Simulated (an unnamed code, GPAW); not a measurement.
## CN in line between two Na chains: relaxation, then transmission at several levels

How well does CN in line between two Na chains conduct once its atoms have relaxed, and how much do cheaper levels lose?

Main program and level: GPAW 26.7.0 and the unnamed code; unnamed-code plane waves; relaxation of the junction with the lead ends held; PAW set soft_1, in the first sound run; inputs show where later runs differ.

Report form: the programs' logs are mostly left out.

### Step 1. Set-up

The cell holds 16 atoms: 14 Na, 1 C and 1 N. Its edges and angles: a = 9.000 Å, b = 9.000 Å, c = 48.344 Å, α = 90.0°, β = 90.0°, γ = 90.0°. Regions: left lead, 7 atoms (7 Na); channel, 2 atoms (1 C and 1 N); right lead, 7 atoms (7 Na). Vacuum lies along a and b. The structure is stacked along c, and the current runs across the ab planes.

### Step 2. Relaxation

Transmission follows bond lengths closely, so the atoms between the held lead ends are relaxed first, from a slightly shaken start that lets symmetry break.

input.yaml

```yaml
crystal:
  lattice:
    - [9.0, 0.0, 0.0]
    - [0.0, 9.0, 0.0]
    - [0.0, 0.0, 48.3443]
  atoms:
    - { symbol: Na, position: [0.5, 0.5, 0.034130187] }
    - { symbol: Na, position: [0.5, 0.5, 0.102390561] }
    - { symbol: Na, position: [0.5, 0.5, 0.1706509351] }
    - { symbol: Na, position: [0.5, 0.5, 0.2389113091] }
    - { symbol: Na, position: [0.5, 0.5, 0.3071716831] }
    - { symbol: Na, position: [0.4980175877, 0.5021026116, 0.3760770272] }
    - { symbol: Na, position: [0.5034364058, 0.506059487, 0.4434534023] }
    - { symbol: C, position: [0.501813924, 0.4987792611, 0.4871609382] }
    - { symbol: "N", position: [0.4976538029, 0.5004538745, 0.5118854706] }
    - { symbol: Na, position: [0.4993617633, 0.5037341669, 0.556661562] }
    - { symbol: Na, position: [0.5019078122, 0.5011504081, 0.6244591757] }
    - { symbol: Na, position: [0.5, 0.5, 0.6928283169] }
    - { symbol: Na, position: [0.5, 0.5, 0.7610886909] }
    - { symbol: Na, position: [0.5, 0.5, 0.8293490649] }
    - { symbol: Na, position: [0.5, 0.5, 0.897609439] }
    - { symbol: Na, position: [0.5, 0.5, 0.965869813] }
kpoints:
  mp_grid: { grid: [1, 1, 2] }
hamiltonian:
  xc: pbe
  pseudopotentials: { kind: paw, paw: { folder: soft_1 } }
scf:
  occupations: { method: fermi_dirac, width: 0.1 }
relax:
  f_tol: 0.03
  max_steps: 80
  constraints: [{ sites: [0, 1, 2, 3, 4, 11, 12, 13, 14, 15] }]
```

Run with:

```sh
$ dft run input.yaml --threads 4 --pin off --max-ram 8192MiB --backend cpu --events-out ev --progress --plain --runs-dir out
```

Wall time 1.8 min (4 threads of Arm Neoverse V2, shared host); peak memory 3.6 GiB.

This run has no spin polarisation although its electron count is odd.

Step by step:

| step | energy less that of the first step (eV) | largest force component (eV/Å) |
| --- | --- | --- |
| 1 | 0.0000 | 4.0870 |
| 2 | -0.1641 | 0.6904 |
| 3 | -0.2051 | 0.0609 |
| 4 | -0.2073 | 0.0314 |
| 5 | -0.2131 | 0.0248 |
| 6 | -0.2151 | 0.0283 |
| 7 | -0.2175 | 0.0320 |
| 8 | -0.2304 | 0.0438 |
| 9 | -0.2363 | 0.0477 |
| 10 | -0.2429 | 0.0505 |
| 11 | -0.2604 | 0.0504 |
| 12 | -0.2678 | 0.0500 |
| 13 | -0.2842 | 0.0385 |
| 14 | -0.2964 | 0.0224 |
| 15 | -0.3035 | 0.0248 |

The atoms that moved most (Å):

| atom | dx | dy | dz | length |
| --- | --- | --- | --- | --- |
| Na6 | -1.451 | 0.429 | -0.254 | 1.534 |
| Na11 | 1.316 | -0.091 | 0.122 | 1.325 |
| Na7 | -0.199 | -0.003 | -0.255 | 0.324 |
| Na10 | 0.192 | -0.065 | 0.076 | 0.217 |
| N9 | 0.073 | -0.025 | -0.012 | 0.078 |
| C8 | -0.003 | 0.001 | 0.012 | 0.012 |

This step gave:

| Property | Result |
| --- | --- |
| free energy | -21437.2230 eV |
| smearing term TS | 0.2737 eV |
| symmetry operations | 1 |

The relaxation lowered the energy of the cell by 0.304 eV.

### Step 3. Plane-wave reference (PBE)

Plane waves give the reference curve, free of the bias of atom-centred orbitals.

This step: unnamed-code plane waves; Landauer transmission by layers, zero bias; PAW set soft_1 (unnamed code).

input.yaml

```yaml
crystal:
  lattice:
    - [9.0, 0.0, 0.0]
    - [0.0, 9.0, 0.0]
    - [0.0, 0.0, 48.3443]
  atoms:
    - { symbol: Na, position: [0.5, 0.5, 0.034130187] }
    - { symbol: Na, position: [0.5, 0.5, 0.102390561] }
    - { symbol: Na, position: [0.5, 0.5, 0.1706509351] }
    - { symbol: Na, position: [0.5, 0.5, 0.2389113091] }
    - { symbol: Na, position: [0.5, 0.5, 0.3071716831] }
    - { symbol: Na, position: [0.3367749277, 0.5497254847, 0.3708261405] }
    - { symbol: Na, position: [0.4813607775, 0.5056716624, 0.4381700949] }
    - { symbol: C, position: [0.5014329206, 0.4988866403, 0.4874065803] }
    - { symbol: "N", position: [0.5057115975, 0.4976494492, 0.5116352802] }
    - { symbol: Na, position: [0.5207427114, 0.4965549134, 0.5582334961] }
    - { symbol: Na, position: [0.6481768216, 0.4910140065, 0.6269821688] }
    - { symbol: Na, position: [0.5, 0.5, 0.6928283169] }
    - { symbol: Na, position: [0.5, 0.5, 0.7610886909] }
    - { symbol: Na, position: [0.5, 0.5, 0.8293490649] }
    - { symbol: Na, position: [0.5, 0.5, 0.897609439] }
    - { symbol: Na, position: [0.5, 0.5, 0.965869813] }
kpoints:
  mp_grid: { grid: [1, 1, 2] }
hamiltonian:
  xc: pbe
  pseudopotentials: { kind: paw, paw: { folder: soft_1 } }
scf:
  occupations: { method: fermi_dirac, width: 0.1 }
output:
  transmission:
    leads: [[0, 1]]
    e_range: [-2, 2]
    de: 0.025
    kmesh: [1, 1]
    reduced_basis: true
  write_potential: true
  write_density: true
  volumetric_format: npy
```

It took 85 s on 4 threads; peak memory 3.7 GiB.

This step gave:

| Quantity | Value |
| --- | --- |
| free energy | -21437.2233 eV |
| lead level | 0 eV from the Fermi level |
| transmission at the Fermi level (one spin) | 0.003141 |
| open channels of the lead at the Fermi level (one spin) | 1 |
| step of the potential along the lead | 13.4 meV |
| offset of the lead | 0 Å |
| filling of the lead less its bulk value, in size | 9.7 meV |
| conductance | 0.003127 G₀ |

One spin. Transmission, zone mean against energy, zero at the Fermi level:

energy (eV), transmission, zone mean and a bar:
```
   -2.000     0.0000 
   -1.900     0.0000 
   -1.800     0.0000 
   -1.700     0.0000 
   -1.600     0.0000 
   -1.500     0.0000 
   -1.400     0.0000 
   -1.300     0.0000 
   -1.200     0.0000 
   -1.100     0.0000 
   -1.000     0.0000 
   -0.900     0.0000 
   -0.800     0.0007 
   -0.700     0.0011 #
   -0.600     0.0017 #
   -0.500     0.0022 #
   -0.400     0.0027 #
   -0.300     0.0031 ##
   -0.200     0.0033 ##
   -0.100     0.0034 ##
    0.000     0.0031 ##
    0.100     0.0028 #
    0.200     0.0024 #
    0.300     0.0022 #
    0.400     0.0020 #
    0.500     0.0019 #
    0.600     0.0018 #
    0.700     0.0018 #
    0.800     0.0018 #
    0.900     0.0017 #
    1.000     0.0017 #
    1.100     0.0015 #
    1.200     0.0013 #
    1.300     0.0011 #
    1.400     0.0008 
    1.500     0.0006 
    1.600     0.0004 
    1.700     0.0002 
    1.800     0.0072 ####
    1.900     0.0232 ############
    2.000     0.0578 ##############################
```

One spin. Table of open channels, zone mean by energy, zero at the Fermi level:

| energy (eV) | open channels, zone mean |
| --- | --- |
| -0.900 | 0 |
| -0.800 | 1 |
| -0.700 | 1 |
| -0.600 | 1 |
| -0.500 | 1 |
| -0.400 | 1 |
| -0.300 | 1 |
| -0.200 | 1 |
| -0.100 | 1 |
| 0.000 | 1 |
| 0.100 | 1 |
| 0.200 | 1 |
| 0.300 | 1 |
| 0.400 | 1 |
| 0.500 | 1 |
| 0.600 | 1 |
| 0.700 | 1 |
| 0.800 | 1 |
| 0.900 | 1 |
| 1.000 | 1 |
| 1.100 | 1 |
| 1.200 | 1 |
| 1.300 | 1 |
| 1.400 | 1 |
| 1.500 | 1 |
| 1.600 | 1 |
| 1.700 | 1 |
| 1.800 | 3 |
| 1.900 | 3 |
| 2.000 | 3 |

Crystal 0, spin -, k parallel (0, 0); distinct values, listed up to 1.5 1/Å. Im kz of the slowest decaying states against energy, zero at the Fermi level:

```csv
energy (eV),decay 1 (Å⁻¹),decay 2 (Å⁻¹),decay 3 (Å⁻¹),decay 4 (Å⁻¹)
-2.000,0.530,1.02,1.08,1.16
-1.800,0.480,0.989,1.06,1.14
-1.600,0.425,0.961,1.03,1.11
-1.400,0.361,0.932,1.01,1.09
-1.200,0.282,0.902,0.984,1.07
-1.000,0.170,0.871,0.958,1.04
-0.800,0.840,0.931,1.02,1.16
-0.600,0.806,0.903,0.990,1.14
-0.400,0.772,0.875,0.963,1.11
-0.200,0.736,0.845,0.935,1.09
0.000,0.697,0.814,0.907,1.07
0.200,0.657,0.782,0.877,1.04
0.400,0.614,0.614,0.749,0.847
0.600,0.568,0.714,0.815,0.990
0.800,0.518,0.677,0.782,0.963
1.000,0.462,0.638,0.748,0.935
1.200,0.399,0.596,0.712,0.907
1.400,0.324,0.551,0.674,0.877
1.600,0.224,0.502,0.634,0.847
1.800,0.447,0.591,0.815,0.890
2.000,0.384,0.545,0.782,0.860
```

Crystal 0, spin -, k parallel (0, 0). Re kz of states that move upwards against energy, zero at the Fermi level:

| energy (eV) | channel 1 (Å⁻¹) | channel 2 (Å⁻¹) | channel 3 (Å⁻¹) |
| --- | --- | --- | --- |
| -1.000 | - | - | - |
| -0.800 | 0.149 | - | - |
| -0.600 | 0.271 | - | - |
| -0.400 | 0.354 | - | - |
| -0.200 | 0.421 | - | - |
| 0.000 | 0.479 | - | - |
| 0.200 | 0.531 | - | - |
| 0.400 | 0.578 | - | - |
| 0.600 | 0.623 | - | - |
| 0.800 | 0.665 | - | - |
| 1.000 | 0.704 | - | - |
| 1.200 | 0.742 | - | - |
| 1.400 | 0.779 | - | - |
| 1.600 | 0.816 | - | - |
| 1.800 | 0.0640 | 0.0640 | 0.852 |
| 2.000 | 0.242 | 0.242 | 0.892 |

The electrostatic potential energy of an electron (with the applied field's), less the Fermi level, planar mean oscillates, so the rows of the table below give means over windows of 3.28 Å about each position, cut where the curve ends. Its first 14 maxima inside the range that stand out by 2 % of the span (Å: eV): 3.3: 2.90, 6.6: 2.91, 9.8: 2.90, 13.1: 2.89, 16.4: 2.75, 19.4: 2.74, 22.7: 3.02, 24.2: 2.90, 25.5: 3.04, 28.8: 2.80, 31.8: 2.80, 35.2: 2.90, 38.5: 2.90, 41.8: 2.91. Its first 14 minima: 1.6: 1.38, 4.9: 1.40, 8.2: 1.38, 11.5: 1.42, 14.9: 1.31, 17.9: 1.38, 21.2: 1.11, 23.6: 2.32, 24.8: 2.48, 27.0: 1.13, 30.3: 1.41, 33.4: 1.33, 36.9: 1.42, 40.1: 1.38.

The electrostatic potential energy of an electron (with the applied field's), less the Fermi level, planar mean by z; means over each step:

z (Å), electrostatic potential energy of an electron (with the applied field's), less the Fermi level, planar mean (eV) and a bar from the least value:
```
     1.64       2.40 ###########
     4.92       2.41 ############
     8.20       2.39 ###########
    11.48       2.41 ############
    14.76       2.31 ######
    18.04       2.33 #######
    21.32       2.24 #
    24.60       2.70 ##############################
    27.88       2.24 #
    31.16       2.35 ########
    34.44       2.37 #########
    37.72       2.41 ############
    41.00       2.40 ###########
    44.28       2.41 ############
    47.56       2.22
```

Table of valence density, planar mean by z:

z (Å), valence density, planar mean (e/Å³) and a bar:
```
        0      0.004 
        1      0.013 ##
        2      0.067 #############
        3      0.004 
        4      0.005 
        5      0.140 #############################
        6      0.005 
        7      0.004 
        8      0.097 ####################
        9      0.008 #
       10      0.004 
       11      0.023 ####
       12      0.041 ########
       13      0.005 
       14      0.006 #
       15      0.124 ##########################
       16      0.004 
       17      0.006 
       18      0.139 #############################
       19      0.005 
       20      0.004 
       21      0.116 ########################
       22      0.006 
       23      0.025 #####
       24      0.045 #########
       25      0.051 ##########
       26      0.005 
       27      0.145 ##############################
       28      0.004 
       29      0.005 
       30      0.078 ################
       31      0.011 ##
       32      0.004 
       33      0.031 ######
       34      0.028 #####
       35      0.004 
       36      0.008 #
       37      0.112 #######################
       38      0.004 
       39      0.005 
       40      0.138 #############################
       41      0.006 
       42      0.004 
       43      0.053 ###########
       44      0.016 ###
       45      0.004 
       46      0.011 #
       47      0.080 ################
       48      0.004
```

T at the Fermi level is 0.00314 of 1 open channels a spin.

### Step 4. Double-zeta polarised basis

The script solves lead and junction separately, takes H and S in the orbital basis, and joins semi-infinite leads through their self-energies; the dzp basis is the working standard.

This step: GPAW LCAO, PAW setups; Landauer transmission from Green's functions with principal layers (ASE), zero bias (GPAW 26.7.0).

run.py

```python
import json
import numpy as np
from ase import Atoms
from ase.transport.calculators import TransportCalculator
from gpaw import GPAW, FermiDirac
from gpaw.lcao.tools import get_lcao_hamiltonian
from scipy.linalg import eigh

# The junction with lead layers at both ends, along the third cell vector
device = Atoms(
    ['Na', 'Na', 'Na', 'Na', 'Na', 'Na', 'Na', 'C', 'N', 'Na', 'Na', 'Na', 'Na', 'Na', 'Na', 'Na'],
    positions=[
        [4.50000, 4.50000, 1.65000],
        [4.50000, 4.50000, 4.95000],
        [4.50000, 4.50000, 8.25000],
        [4.50000, 4.50000, 11.55000],
        [4.50000, 4.50000, 14.85000],
        [3.03097, 4.94753, 17.92733],
        [4.33225, 4.55104, 21.18303],
        [4.51290, 4.48998, 23.56333],
        [4.55140, 4.47885, 24.73465],
        [4.68668, 4.46899, 26.98741],
        [5.83359, 4.41913, 30.31101],
        [4.50000, 4.50000, 33.49430],
        [4.50000, 4.50000, 36.79430],
        [4.50000, 4.50000, 40.09430],
        [4.50000, 4.50000, 43.39430],
        [4.50000, 4.50000, 46.69430]],
    cell=[[9.0, 0.0, 0.0], [0.0, 9.0, 0.0], [0.0, 0.0, 48.3443]],
    pbc=True)

# One principal layer of the lead: the first 4 atoms of the device
lead = Atoms(
    ['Na', 'Na', 'Na', 'Na'],
    positions=[
        [4.50000, 4.50000, 1.65000],
        [4.50000, 4.50000, 4.95000],
        [4.50000, 4.50000, 8.25000],
        [4.50000, 4.50000, 11.55000]],
    cell=[[9.0, 0.0, 0.0], [0.0, 9.0, 0.0], [0.0, 0.0, 13.2]],
    pbc=True)

settings = dict(mode='lcao', basis='dzp', xc='PBE', h=0.18,
                occupations=FermiDirac(0.1), maxiter=250,
                mixer=dict(beta=0.1, nmaxold=8, weight=100.0),
                convergence=dict(density=0.0001))
energies = np.arange(-2, 2 + 1e-9, 0.025)
eta = 0.0001
n1, n2 = 1, 1
# k and -k transmit alike, so half of the mesh across the current serves
mesh = [(i, j) for i in range(n1) for j in range(n2) if (i, j) <= (-i % n1, -j % n2)]
weights = np.array([1 if (i, j) == (-i % n1, -j % n2) else 2 for i, j in mesh]) / (n1 * n2)

# [... helper functions left out ...]
fermi_lead = ground_state(lead, (1, 1, 9), 'lead.txt')
fermi_device = ground_state(device, (1, 1, 2), 'device.txt')
# [... loop over the mesh left out, but for ...]
        # Shift the lead onto the potential of the device's first layer
        shift = ((H[:, 0, 0] - H0[:, 0, 0]) / S0[0, 0]).real.mean()
# [...]
kT = 8.617333e-5 * 300
bias = [0.1, 0.2, 0.5, 1.0, 1.5, 2.0]
# [... integrals and printing left out ...]
```

Run with:

```sh
$ OMP_NUM_THREADS=1 OPENBLAS_NUM_THREADS=1 python run.py
```

This step gave:

```yaml
conductance: 0.003894 G₀
thermopower: 7.736 μV/K
largest_coupling_past_the_next_principal_layer: 4.16e-12 eV
largest_misfit_of_the_first_principal_layer: 0.08418 eV
shift_that_aligns_the_lead: -7.37e-4 eV
basis_functions_of_the_junction: 264
basis_functions_of_a_principal_layer: 68
transmission_at_the_fermi_level_one_spin: 0.003914
```

One spin. The transmission, zone mean by energy, zero at the Fermi level:

| energy (eV) | transmission, zone mean |
| --- | --- |
| -2.000 | 1.7e-11 |
| -1.900 | 1.7e-11 |
| -1.800 | 1.7e-11 |
| -1.700 | 1.7e-11 |
| -1.600 | 1.6e-11 |
| -1.500 | 1.6e-11 |
| -1.400 | 1.6e-11 |
| -1.300 | 1.5e-11 |
| -1.200 | 1.4e-11 |
| -1.100 | 1.3e-11 |
| -1.000 | 7.7e-12 |
| -0.900 | 5.6e-11 |
| -0.825 | 0.0614 |
| -0.800 | 0.0113 |
| -0.700 | 0.00297 |
| -0.600 | 0.00290 |
| -0.500 | 0.00322 |
| -0.400 | 0.00358 |
| -0.300 | 0.00395 |
| -0.200 | 0.00423 |
| -0.100 | 0.00424 |
| 0.000 | 0.00391 |
| 0.100 | 0.00342 |
| 0.200 | 0.00295 |
| 0.300 | 0.00261 |
| 0.400 | 0.00240 |
| 0.500 | 0.00230 |
| 0.600 | 0.00230 |
| 0.700 | 0.00235 |
| 0.800 | 0.00245 |
| 0.900 | 0.00258 |
| 1.000 | 0.00272 |
| 1.100 | 0.00286 |
| 1.200 | 0.00301 |
| 1.300 | 0.00314 |
| 1.400 | 0.00320 |
| 1.500 | 0.00308 |
| 1.600 | 0.00241 |
| 1.700 | 3.7e-4 |
| 1.800 | 0.0117 |
| 1.900 | 0.0309 |
| 2.000 | 0.0747 |

Crossings of the lead's bands, unfolded to its shortest repeat. The open channels, zone mean by energy, zero at the Fermi level:

energy (eV), open channels, zone mean and a bar:
```
   -0.900       0.00 
   -0.800       1.00 ##########
   -0.700       1.00 ##########
   -0.600       1.00 ##########
   -0.500       1.00 ##########
   -0.400       1.00 ##########
   -0.300       1.00 ##########
   -0.200       1.00 ##########
   -0.100       1.00 ##########
    0.000       1.00 ##########
    0.100       1.00 ##########
    0.200       1.00 ##########
    0.300       1.00 ##########
    0.400       1.00 ##########
    0.500       1.00 ##########
    0.600       1.00 ##########
    0.700       1.00 ##########
    0.800       1.00 ##########
    0.900       1.00 ##########
    1.000       1.00 ##########
    1.100       1.00 ##########
    1.200       1.00 ##########
    1.300       1.00 ##########
    1.400       1.00 ##########
    1.500       1.00 ##########
    1.600       1.00 ##########
    1.700       1.00 ##########
    1.800       3.00 ##############################
    1.900       3.00 ##############################
    2.000       3.00 ##############################
```

Not self-consistent under bias; the bias window is split evenly. The current through one cell, from the zero-bias transmission by bias:

```csv
bias (V),"current through one cell, from the zero-bias transmission (μA)"
0.100,0.0301
0.200,0.0599
0.500,0.145
1.000,0.264
1.500,0.375
2.000,0.511
```

The transmission of the three most open eigenchannels by energy, zero at the Fermi level:

```
energy (eV)  channel 1  channel 2  channel 3
     -1.000    7.7e-12          0          0
     -0.800     0.0113    8.6e-11          0
     -0.600    0.00290    4.5e-12          0
     -0.400    0.00358    8.5e-12          0
     -0.200    0.00423    9.5e-12          0
      0.000    0.00391    9.5e-12          0
      0.200    0.00295    9.1e-12          0
      0.400    0.00240    8.5e-12          0
      0.600    0.00230    7.8e-12          0
      0.800    0.00245    7.0e-12          0
      1.000    0.00272    6.2e-12          0
      1.200    0.00301    5.3e-12          0
      1.400    0.00320    4.3e-12          0
      1.600    0.00241    3.2e-12          0
      1.800    0.00657    0.00490     1.8e-4
      2.000     0.0478     0.0267     2.1e-4
```

At the Fermi level T is 0.00391 against 0.00314 in plane waves. Couplings past the next layer reach 4.2e-12 eV, small enough to drop; the matrix elements of the cell's first layer differ from the bulk lead's by up to 0.084 eV. That layer keeps its own values in the calculation, and only beyond it is the lead taken as perfect. The Fermi levels of lead and junction count from different zeros of potential, one for each periodic cell; with both set to zero, the small remaining shift is what aligns them. By hand: G = 0.003894 × 77.48 μS = 0.302 μS, a resistance of 3314 kΩ; at 0.1 V a linear junction would pass 0.0302 μA, and the integral over the bias window gives 0.0301 μA. Mott's formula, S = -(π²/3)(k_B²T/e) d ln T/dE, has the prefactor 7.33 μV/K·eV at 300 K; T = 0.004019 at -0.025 eV and 0.003798 at 0.025 eV give a slope of -1.13 per eV and S = 8.28 μV/K, beside 7.74 μV/K from the thermal integral, which interpolates the same grid.

### Step 5. GPAW, szp: basis = "szp(dzp)"

One radial function a shell plus polarisation makes the matrices smaller; the question is what that costs.

run.py: that of step 4 with these lines changed.

```diff
@@ -42,3 +42,3 @@
 
-settings = dict(mode='lcao', basis='dzp', xc='PBE', h=0.18,
+settings = dict(mode='lcao', basis='szp(dzp)', xc='PBE', h=0.18,
                 occupations=FermiDirac(0.1), maxiter=250,
```

This step gave:

```yaml
conductance: 0.007040 G₀
thermopower: 5.609 μV/K
largest_coupling_past_the_next_principal_layer: 4.06e-12 eV
largest_misfit_of_the_first_principal_layer: 0.08191 eV
shift_that_aligns_the_lead: -8.58e-4 eV
basis_functions_of_the_junction: 158
basis_functions_of_a_principal_layer: 40
transmission_at_the_fermi_level_one_spin: 0.007068
```

One spin. Transmission, zone mean against energy, zero at the Fermi level:

```csv
energy (eV),"transmission, zone mean"
-2.000,1.6e-11
-1.800,1.5e-11
-1.600,1.5e-11
-1.400,1.4e-11
-1.200,1.4e-11
-1.000,1.4e-11
-0.800,0.00369
-0.600,0.00453
-0.400,0.00604
-0.200,0.00738
0.000,0.00707
0.200,0.00584
0.400,0.00546
0.600,0.00616
0.800,0.00782
1.000,0.0103
1.200,0.0136
1.400,0.0171
1.525,0.0182
1.600,0.0166
1.800,0.0228
2.000,0.119
```

The conductance, 0.00704 G₀, lies 81 % above that of the dzp run.

[end of part 1 of 2]

[Logs are printed without paths, hosts, clocks, repeated set-up lines and the standing remarks that a program may print on its own settings, such as how far it seeks lower states.]

[Hosts, paths, dates, database ids (printed as entryN), source tags and the programs' standing remarks are cut or masked in the printed files.]
